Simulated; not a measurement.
# Phonons of Ag-Ir-Ag stack of (100) layers, part 2 of 3

The plan: relax Ag-Ir-Ag stack of (100) layers, check its phonons, and, if the lattice is stable, compute its Eliashberg function and ρ(T).

DFT PBE, scalar-relativistic, plane waves, PAW; PAW set soft_1.

So far: The starting structure; Rough relaxation; Relaxing cell and atoms.

## 4. Relaxing tightly for phonons

Residual forces and stress shift phonon frequencies, so the cell is relaxed again, with tight thresholds and the mesh and smearing of this input.

Contents of input.yaml:

```yaml
crystal:
  lattice:
    - [2.720122858, 0.0, 0.0]
    - [0.0, 2.720122858, 0.0]
    - [0.0, 0.0, 32.5454126111]
  atoms:
    - { symbol: Ag, position: [0.0, 0.0, 0.1620674296] }
    - { symbol: Ir, position: [0.5, 0.5, 0.2279891206] }
    - { symbol: Ag, position: [0.0, 0.0, 0.2939108116] }
  periodic: [true, true, false]
kpoints:
  mp_grid: { grid: [12, 12, 1] }
hamiltonian:
  xc: pbe
  pseudopotentials: { kind: paw, paw: { folder: soft_1 } }
scf:
  occupations: { method: methfessel_paxton, width: 0.2 }
output:
  forces: true
  stress: true
  eigenvalues: true
relax:
  adjacent_minimum: "off"
  f_tol: 0.001
  max_steps: 60
  cell: { stress_2d_tol: 0.002 }
```

Run with:

```bash
> dft run input.yaml --threads 4 --pin off --max-ram 12288MiB --backend cpu --events-out ev --progress --plain --runs-dir out
```

Numbers of over 12 decimals in the logs are rounded to 6 here.

The program printed:

```text
[the first part of the log is left out]
  E_vxc        = -656.291001  (∫ρ·V_xc dr)
  E_paw        = -17176.821893  (= ΣΔE_a)
  E_vpaw       = -1282.250467  (= ΣTr[D̂ρ^β])
  E_aug_tail   = 0.001149  (compensation charges beyond the density's cutoff)
  E_ewald      = 104139.835360
  E_smearing   = -0.006272  (= −TS)
  E_closure    = -0.000000  (closes the sum)
  Σ components = -27116.057382   (vs F -27116.057382, Δ=0.00e0)
--- Forces (eV/Å), atoms counted from 1 ---
  atom   1  Ag     0.00000000    -0.00000000     0.00007565
[...]
0.000259       0.000000      -0.000000
        0.000000       0.000259       0.000000
       -0.000000       0.000000       0.000000
  P = ½ c Tr σ = 0.0003 N/m
--- Band table (eV; the first three rows and the last of 28) ---
[...]
--- Relaxed structure (4 steps of the walk, 4 accepted, 1 SCFs on fresh bases) ---
[...]
cell:  # Å, volume = 240.5786 Å³
    - [2.718840, 0, 0]
    - [0, 2.718840, 0]
    - [0, 0, 32.5454126111]
  atoms:
    - { symbol: Ag, position: [0, 0, 0.162010] }
    - { symbol: Ir, position: [0.5, 0.5, 0.227989] }
    - { symbol: Ag, position: [0, 0, 0.293968] }
```

The job ended after 22 s (4 threads of Arm Neoverse V1, shared host; peak memory 0.6 GiB).

Little changed from the start: no atom moved by 0.005 Å and no cell edge by 0.1 %.

## 5. Lattice stability: q 2×2×1, k 6×6×1

Before any scattering is computed, the phonons show whether the structure is a minimum.

Contents of input.yaml:

```yaml
crystal:
  lattice:
    - [2.7188398556, 0.0, 0.0]
    - [0.0, 2.7188398556, 0.0]
    - [0.0, 0.0, 32.5454126111]
  atoms:
    - { symbol: Ag, position: [0.0, 0.0, 0.1620098765] }
    - { symbol: Ir, position: [0.5, 0.5, 0.2279891206] }
    - { symbol: Ag, position: [0.0, 0.0, 0.2939683647] }
  periodic: [true, true, false]
kpoints:
  mp_grid: { grid: [6, 6, 1] }
hamiltonian:
  xc: pbe
  pseudopotentials: { kind: paw, paw: { folder: soft_1 } }
scf:
  occupations: { method: methfessel_paxton, width: 0.2 }
output:
  eigenvalues: true
phonons:
  method: dfpt
  qmesh: [2, 2, 1]
  temperatures: { t_max: 1000, t_step: 50 }
  qpath:
    path: [[0.0, 0.0, 0.0], [0.0, 0.5, 0.0], [0.5, 0.5, 0.0], [0.0, 0.0, 0.0]]
    npoints: 10
```

The program printed:

```text
Warning: crystal.symmetry: narrowed to the stabiliser of the run's FFT grids — unitary ops 16 → 8. A phonons.method: dfpt run fills in the rows of the dynamical matrix that it does not solve by its symmetry operations, which is exact only for operations that map its FFT grids onto themselves: filled in by any other, the frequencies could depend on the order in which like atoms are typed, or, by more than the grids' own error, on where the crystal sits among the grids' points. Excluded: 8 operations. The run can therefore solve more perturbations, solve them on more k-points, or both, and cost more. [rest of the remark cut]
[...]
Crystal: 3 atoms, lattice volume = 240.579 Å³
Basis set: ecut = 420 eV, 4801 PW (Γ), exchange–correlation on 40×40×450 points (8 copies of the dense FFT grid, shifted against one another)
Bands: 33, of which v1, the nominal top of the filled ones, is band 28 counted from 1 (27 counted from 0)
Symmetry: 16 space group operations
k-points: 10 of 36 (irreducible under 8 space group operations)
[...]
SCF iter   1: F=—  HF=-27117.995093 eV  |F-HF|=—  |Δ(HF+E_count)|=         —  Δρ=5.00e-2  dr2=2.41e1  ethr=3.10e-3  ⟨swp⟩=14.7  Hψ=2397  notcnv=0
[...]
SCF iter  14: F=-27115.972505 eV  HF=-27115.972505 eV  |F-HF|=5.46e-11  |Δ(HF+E_count)|=   1.28e-9  S|Δr|=    0.00e0  Δρ=3.49e-8  dr2=3.42e-12  ethr=1.00e-12  ⟨swp⟩=17.6  Hψ=2690  notcnv=0
SCF 1 converged in 14 iterations: F = -27115.972505 eV  dr2 = 3.42e-12
[...]
phonons: the bands overlap, so this run is a metal and interpolates without the dipole-dipole term. If the crystal is really an insulator or semiconductor, its LO-TO splitting is missing
NSCF: frozen V_eff on 10 k-points
WARN: eigensolver did not converge (k=2): 1 band(s) unlocked after 2 eigensolves, warm-restarted (20 sweeps on the last) at ethr=2.35e-12 eV (storage-precision floor; scheduled 1.00e-12 eV) (lowest unlocked band 32, counted from 0; max residual 3.38e-5 eV among the unlocked bands, 3.38e-5 eV over every band; other slots of this pass that fall short are told together in one closing line; warning suppressed until the next SCF loop or pass starts)
WARN: eigensolver did not converge in 4 slots of this pass, the one above among them; of largest residual over every band (k=7): 1 band(s) unlocked (lowest unlocked band 32, counted from 0; max residual 3.29e-4 eV among the unlocked bands, 3.29e-4 eV over every band); of lowest unlocked band (k=2): band 32
[...]
DFPT response loops at q = (0, 0, 0) (fractional): preconditioner auto → none (partly filled bands, converged f_vac=0.751); β = 0.50; Broyden in place of MSR1
[...]
SCF converged after 14 iterations
Stability not checked: this state was not tested for a lower state beside it, because cold or Methfessel-Paxton smearing, or corrected tetrahedra, fill the levels in a way that the test cannot read (fill_not_monotonic; see scf.lower_state_search)
Free energy (F): -27115.972505 eV
[...]
Internal energy: -27115.973456 eV  (E = F + TS)
E sigma→0 (E₀):  -27115.972743 eV
Entropy (-TS):   0.000951 eV (0.317 meV/atom)
Fermi energy:    -4.508188 eV
Step filling:    the computed levels leave a gap of 0.0000 eV = 0.0 smearing widths at the electron count; against every level under it full and every level over it empty, smearing changes F+E_penalty+E_count by -0.851 meV and its σ→0 estimate by -1.088 meV
[...]
--- Band table (eV; the first three rows and the last of 10) ---
  k-point 0: bands = [... 24 lower, -7.3251, -7.3113, -5.2004, -4.5052, -4.5052, -3.6025, -3.4129, -0.2437, ... 1 higher]
  k-point 1: bands = [... 24 lower, -7.5886, -7.1663, -5.3867, -4.4349, -4.3881, -3.9711, -1.9784, 0.2964, ... 1 higher]
  k-point 2: bands = [... 24 lower, -7.6158, -5.5502, -5.2887, -4.8816, -4.3360, -2.6750, 0.0688, 1.5044, ... 1 higher]
  k-point 9: bands = [... 24 lower, -6.3418, -4.7720, -1.8079, -0.6157, -0.6157, 2.3798, 2.3798, 4.1430, ... 1 higher]
--- Phonons (Γ-DFPT): 6 representative perturbations + reference (Σ response iterations 28) ---
  ASR residual: 6.638e-5 → 0.000e0 eV/Å²; symmetrization residual: 2.081e-5 eV/Å²
  The last average, over the group as it would stand without the narrowing to the FFT grids, took up to 8.631e-6 eV/Å² of the zone centre's force constants
  ASR residual per site (eV/Å²): 4.86e-5 6.64e-5 5.79e-5
  Γ frequencies (cm⁻¹): 0.00 0.00 0.00 63.70 63.70 89.49 89.49 102.60 150.46
--- Phonons (arbitrary-q DFPT): 3 irreducible q on the 2×2×1 mesh ---
  q = [0.0000, 0.0000, 0.0000] (star 1, of the zone-centre solve; hermiticity 4.92e-6, symmetrization 1.29e-12, taken by the last average 1.02e-6): -0.00 -0.00 0.00 63.70 63.70 89.49 89.49 102.60 150.46
  q = [0.0000, -0.5000, 0.0000] (star 2, 9 solved perturbations on 16 of 36 k-point pairs; hermiticity 2.08e-6, symmetrization 3.17e-8, taken by the last average 6.00e-7): -53.32 38.03 42.23 94.80 98.00 114.40 135.51 193.51 197.50
  q = [-0.5000, -0.5000, 0.0000] (star 1, 6 solved perturbations in 78 linear systems a pass and spin channel, the states on 16 of 36 k-point pairs; hermiticity 2.39e-6, symmetrization 1.96e-9, taken by the last average 4.64e-7): 79.77 86.32 86.32 93.35 163.38 188.46 188.46 191.75 191.75
  sum rule: each row above includes the acoustic sum rule's correction from the zone centre's row sums; it moved no ω² by more than (0.38 cm⁻¹)²
  mesh force constants: q→R imaginary residual 9.80e-18; ASR residual 6.638e-5 → 0.000e0 eV/Å²; symmetrization residual 4.441e-15 eV/Å²
  interpolated dispersion: 31 rows × 9 modes
  density of states and harmonic sums: on the 24×24×1 q-mesh, interpolated from the force constants of a 2×2×1 supercell (no non-analytic term)
  largest difference from the sums on the solved wave vectors: F 1.65e-1 eV, S 2.33e-4 and C_V 6.81e-5 eV/K
  zero-point energy: 0.059879 eV/cell   skipped modes (ω ≤ 0): 42, of them read as no rigid motion or as one in doubt: 39 (4.549e-1 modes/cell left out, lowest -53.32 cm⁻¹)   left out of the sums: 5.11e-2 of the cell's modes: C_V's classical limit lies that fraction below 3 k_B per atom; for a crystal, a wire or a layer, F and S can be off by more, and a phonons.interpolated_qmesh denser along its periods is the remedy for the sampling
```

It took 92 s on 4 threads; peak memory 0.9 GiB.

Reading the cycles: dr2 is the Hartree energy of the density residual (eV), the measure of convergence; HF is the Harris–Foulkes estimate of the energy, which meets the free energy F at convergence.

Numbers from this step:

| Quantity | Value |
| --- | --- |
| share of imaginary modes in the plain interpolation between solved wavevectors | 0.0504 |
| highest frequency, solved or plainly interpolated | 197.5 cm⁻¹ |

Solved on the 2×2×1 mesh alone; all other wavevectors are interpolated. The phonon branches at the labelled points (cm⁻¹):

| point | branch 1 | branch 2 | branch 3 | branch 4 | branch 5 | branch 6 | branch 7 | branch 8 | branch 9 |
| --- | --- | --- | --- | --- | --- | --- | --- | --- | --- |
| Γ | 0 | 0 | 0 | 64 | 64 | 90 | 90 | 103 | 150 |
| halfway | -21 | 36 | 52 | 55 | 90 | 122 | 128 | 146 | 157 |
| X | -53 | 38 | 42 | 95 | 98 | 114 | 136 | 194 | 198 |
| halfway | 14 | 89 | 91 | 118 | 136 | 139 | 145 | 193 | 194 |
| M | 80 | 86 | 86 | 93 | 163 | 188 | 188 | 192 | 192 |
| halfway | 26 | 72 | 76 | 124 | 125 | 139 | 141 | 146 | 157 |
| Γ | 0 | 0 | 0 | 64 | 64 | 90 | 90 | 103 | 150 |

The phonon branches as a text plot (rows in cm⁻¹):

```
    192 |            ************************
    182 |           ***               ***  *****
    171 |         ***               **          ****
    161 |       ****              **  *******     *****
    150 |*********                ****       ***    *************
    140 |              *****     *              **  ***
    130 |      ********     *****                 *******
    119 |    *****   ********* *****            **************
    109 | *****                **   ***      ***              **
     98 |*   **      **********        ******            *****  *
     88 |**************       **********************       ******
     77 |           *                 *******   *******
     67 |****     **        **        *      ***       **     ***
     56 |    *****        **        **                 ****
     46 |      *  **********                    **       **
     36 |  *********   ***        **              **     *****
     25 |    **                                     *****  *****
     15 | ***  *                 *
      4 |**                                                   ***
     -6 |
    -17 |       **
    -27 |                      **
    -38 |         **
    -48 |           ***********
         Γ               X               M                      Γ
```

Lowest modes at the softest wavevector of the mesh. The modes at q = (0.500, 0.000, 0.000) (shares of kinetic energy by element, %) (negative means imaginary):

```
mode  frequency (cm⁻¹)  Ag %  Ir %
   1             -53.3    44    56
   2              38.0   100     0
   3              42.2   100     0
   4              94.8     0   100
   5              98.0   100     0
   6             114.4     9    91
```

Displacements in mode 1 (-53.3 cm⁻¹), the largest set to 1, in the home cell:
```
Ag1  0.00  0.00  0.83
Ir2  1.00  0.00  0.00
Ag3  0.00  0.00 -0.83
```

Displacements in mode 5 (98.0 cm⁻¹), the largest set to 1, in the home cell:
```
Ag1 0.00 0.00 1.00
Ir2 0.00 0.00 0.00
Ag3 0.00 0.00 1.00
```

Among the solved wavevectors the lowest mode, translations apart, is -53.3 cm⁻¹, imaginary.

## 6. Lattice stability: q 3×3×1, k 9×9×1

An imaginary mode on so few k-points may come from the sampling, so the phonons are repeated with another q and k mesh.

Changes to input.yaml since step 5:

```diff
@@ -11,3 +11,3 @@
 kpoints:
-  mp_grid: { grid: [6, 6, 1] }
+  mp_grid: { grid: [9, 9, 1] }
 hamiltonian:
@@ -21,3 +21,3 @@
   method: dfpt
-  qmesh: [2, 2, 1]
+  qmesh: [3, 3, 1]
   temperatures: { t_max: 1000, t_step: 50 }
```

The program printed:

```text
[...]
Crystal: 3 atoms, lattice volume = 240.579 Å³
Basis set: ecut = 420 eV, 4801 PW (Γ), exchange–correlation on 40×40×450 points (8 copies of the dense FFT grid, shifted against one another)
Bands: 33, of which v1, the nominal top of the filled ones, is band 28 counted from 1 (27 counted from 0)
Symmetry: 16 space group operations
k-points: 15 of 81 (irreducible under 8 space group operations)
[...]
SCF iter   1: F=—  HF=-27118.030179 eV  |F-HF|=—  |Δ(HF+E_count)|=         —  Δρ=4.80e-2  dr2=2.15e1  ethr=3.10e-3  ⟨swp⟩=15.1  Hψ=3674  notcnv=0
[...]
SCF iter  13: F=-27116.033744 eV  HF=-27116.033744 eV  |F-HF|=4.26e-10  |Δ(HF+E_count)|=   4.54e-9  S|Δr|=    0.00e0  Δρ=4.51e-8  dr2=5.65e-12  ethr=1.00e-12  ⟨swp⟩=19.7  Hψ=4304  notcnv=0
SCF 1 converged in 13 iterations: F = -27116.033744 eV  dr2 = 5.65e-12
[...]
SCF converged after 13 iterations
[...]
Free energy (F): -27116.033744 eV
[...]
Internal energy: -27116.031402 eV  (E = F + TS)
E sigma→0 (E₀):  -27116.033158 eV
Entropy (-TS):   -0.002342 eV (-0.781 meV/atom)
Fermi energy:    -4.672225 eV
[...]
--- Band table (eV; the first three rows and the last of 15) ---
  k-point 0: bands = [... 24 lower, -7.4495, -7.4353, -5.2932, -4.6590, -4.6590, -3.6991, -3.6548, -0.2773, ... 1 higher]
  k-point 1: bands = [... 24 lower, -7.5737, -7.5164, -5.2562, -4.8985, -4.6240, -3.9255, -2.7701, -0.0373, ... 1 higher]
  k-point 2: bands = [... 24 lower, -7.8708, -6.9528, -5.6400, -4.5521, -4.5334, -3.9836, -1.3607, 0.6762, ... 1 higher]
  k-point 14: bands = [... 24 lower, -6.2823, -4.9550, -2.7519, -1.6160, -0.0680, 0.9808, 2.5316, 2.9188, ... 1 higher]
[...]
ASR residual: 1.887e-4 → 0.000e0 eV/Å²; symmetrization residual: 9.571e-6 eV/Å²
[...]
ASR residual per site (eV/Å²): 1.80e-5 4.54e-5 1.89e-4
  Γ frequencies (cm⁻¹): 0.00 0.00 0.00 62.89 62.89 89.60 89.60 106.59 151.96
--- Phonons (arbitrary-q DFPT): 3 irreducible q on the 3×3×1 mesh ---
[...]
interpolated dispersion: 31 rows × 9 modes
[...]
```

Wall time 4.1 min (4 threads); peak memory 1.6 GiB; 16 min of CPU time.

Numbers from this step:

```yaml
share_of_imaginary_modes_in_the_plain_interpolation_between_solved_wavevectors: 0.0998
highest_frequency_solved_or_plainly_interpolated: 196.6 cm⁻¹
```

Solved on the 3×3×1 mesh alone; all other wavevectors are interpolated. The phonon branches at the labelled points (cm⁻¹):

```
  point  branch 1  branch 2  branch 3  branch 4  branch 5  branch 6  branch 7  branch 8  branch 9
      Γ         0         0         0        63        63        90        90       107       152
halfway       -37        16        40        53        74       117       124       143       154
      X       -69        40        41        42        57        94       134       192       197
halfway       -54        37        55        89       114       136       143       192       192
      M        33        33        48        85        90       188       188       192       192
halfway       -56        33        46       106       124       140       142       145       146
      Γ         0         0         0        63        63        90        90       107       152
```

The phonon branches as a text plot (rows in cm⁻¹):

```
    191 |            ************************
    180 |           ***               *      ***
    169 |         ***               **          **
    158 |       ****              **              **
    147 |*********               *                  ***    ******
    136 |           ********** ***                  *******
    125 |      *****          *                   *********
    114 | **********           *****            **     **  *****
    102 |*   **     ***             ***      ***  *********     *
     91 |****          *************** ***********       ********
     80 |  *****                      *******              ***
     69 | *     ****        **                                **
     58 |*********  ****************                            *
     47 |         **********        *******************  **
     36 |      ***     ********************         **********
     25 |  ****   *****                **  *********       *****
     14 | ********                                            **
      3 |****                                              ***  *
     -8 |                             *
    -19 |      *                             ***
    -31 |                           **                   **
    -42 |       **                **            **
    -53 |         **             *                *******
    -64 |           *************
         Γ               X               M                      Γ
```

Lowest modes at the softest wavevector of the mesh. The modes at q = (-0.333, 0.000, 0.000) (shares of kinetic energy by element, %) (negative means imaginary):

| mode | frequency (cm⁻¹) | Ag % | Ir % |
| --- | --- | --- | --- |
| 1 | -56.0 | 35 | 65 |
| 2 | 23.2 | 51 | 49 |
| 3 | 46.8 | 100 | 0 |
| 4 | 49.1 | 31 | 69 |
| 5 | 63.7 | 49 | 51 |
| 6 | 107.9 | 77 | 23 |

Displacements in mode 1 (-56.0 cm⁻¹), the largest set to 1, in the home cell (x, y, z of the real part, then of the imaginary part):
```
Ag1  0.01  0.00  0.67  0.03  0.00 -0.18
Ir2  0.97  0.00  0.00  0.25  0.00  0.00
Ag3  0.01  0.00 -0.67  0.03  0.00  0.18
```

Displacements in mode 4 (49.1 cm⁻¹), the largest set to 1, in the home cell (x, y, z of the real part, then of the imaginary part):
```
Ag1  0.14  0.00  0.44 -0.16  0.00  0.39
Ir2  0.00  0.00  0.95  0.00  0.00 -0.32
Ag3 -0.14  0.00  0.44  0.16  0.00  0.39
```

The modes has structure finer than the step of the table below, so its rows give means over 10 cm⁻¹, whole bins alone (the curve runs from -79 to 212 cm⁻¹). Peaks (cm⁻¹: height): Ag 93.1: 0.0695, 113.2: 0.0587, 131.5: 0.0508, 138.8: 0.0391, 155.3: 0.0437, 170.0: 0.0448, 190.1: 0.0789; Ir -57.0: 0.0304, 38.2: 0.0649, 52.8: 0.0589, 129.7: 0.0253.

Phonopy on the run's constants, 21x21x1 mesh, Gaussian sigma 2.1 cm⁻¹. The modes by wavenumber; means over each step; values in 1/cm⁻¹/cell:

| wavenumber (cm⁻¹) | Ag | Ir |
| --- | --- | --- |
| -70 | 0.00405 | 0.00710 |
| -60 | 0.00788 | 0.0230 |
| -50 | 0.00381 | 0.0179 |
| -40 | 0.00199 | 0.00925 |
| -30 | 9.8e-4 | 0.00484 |
| -20 | 0.00117 | 0.00492 |
| -10 | 4.7e-4 | 0.00105 |
| 0 | 0.00162 | 0.00203 |
| 10 | 0.00441 | 0.00548 |
| 20 | 0.00604 | 0.00891 |
| 30 | 0.0156 | 0.0340 |
| 40 | 0.0197 | 0.0477 |
| 50 | 0.0211 | 0.0457 |
| 60 | 0.0160 | 0.0161 |
| 70 | 0.0221 | 0.00250 |
| 80 | 0.0210 | 0.00402 |
| 90 | 0.0589 | 0.00647 |
| 100 | 0.0461 | 0.00548 |
| 110 | 0.0458 | 0.00807 |
| 120 | 0.0397 | 0.0107 |
| 130 | 0.0379 | 0.0171 |
| 140 | 0.0291 | 0.00708 |
| 150 | 0.0269 | 0.00578 |
| 160 | 0.0229 | 0.00125 |
| 170 | 0.0329 | 9.8e-4 |
| 180 | 0.0424 | 9.3e-4 |
| 190 | 0.0635 | 0.00130 |
| 200 | 0.00590 | 2.1e-4 |

No LO-TO term; unit eigenvectors of the mass-weighted matrix. The modes at Γ (shares of kinetic energy by element, %):

```csv
mode,frequency (cm⁻¹),symmetry,Ag %,Ir %
1,0.0,unnamed,53,47
2,0.0,unnamed,53,47
3,0.0,unnamed,53,47
4,62.9,Eg,100,0
5,62.9,Eg,100,0
6,89.6,Eu,47,53
7,89.6,Eu,47,53
8,106.6,A1g,100,0
9,152.0,A2u,47,53
```

Displacements in mode 5 (62.9 cm⁻¹), the largest set to 1:
```
Ag1  1.00  0.15  0.00
Ir2  0.00  0.00  0.00
Ag3 -1.00 -0.15  0.00
```

Displacements in mode 7 (89.6 cm⁻¹), the largest set to 1:
```
Ag1 -0.89 -0.12  0.00
Ir2  1.00  0.14  0.00
Ag3 -0.89 -0.12  0.00
```

Among the solved wavevectors the lowest mode, translations apart, is -56 cm⁻¹, imaginary.

(Continued in part 3 of 3.)

[Logs are printed without paths, hosts, clocks, repeated set-up lines and the standing remarks that a program may print on its own settings, such as how far it seeks lower states.]

[Hosts, paths, dates, database ids (printed as entryN), source tags and the programs' standing remarks are cut or masked in the printed files.]
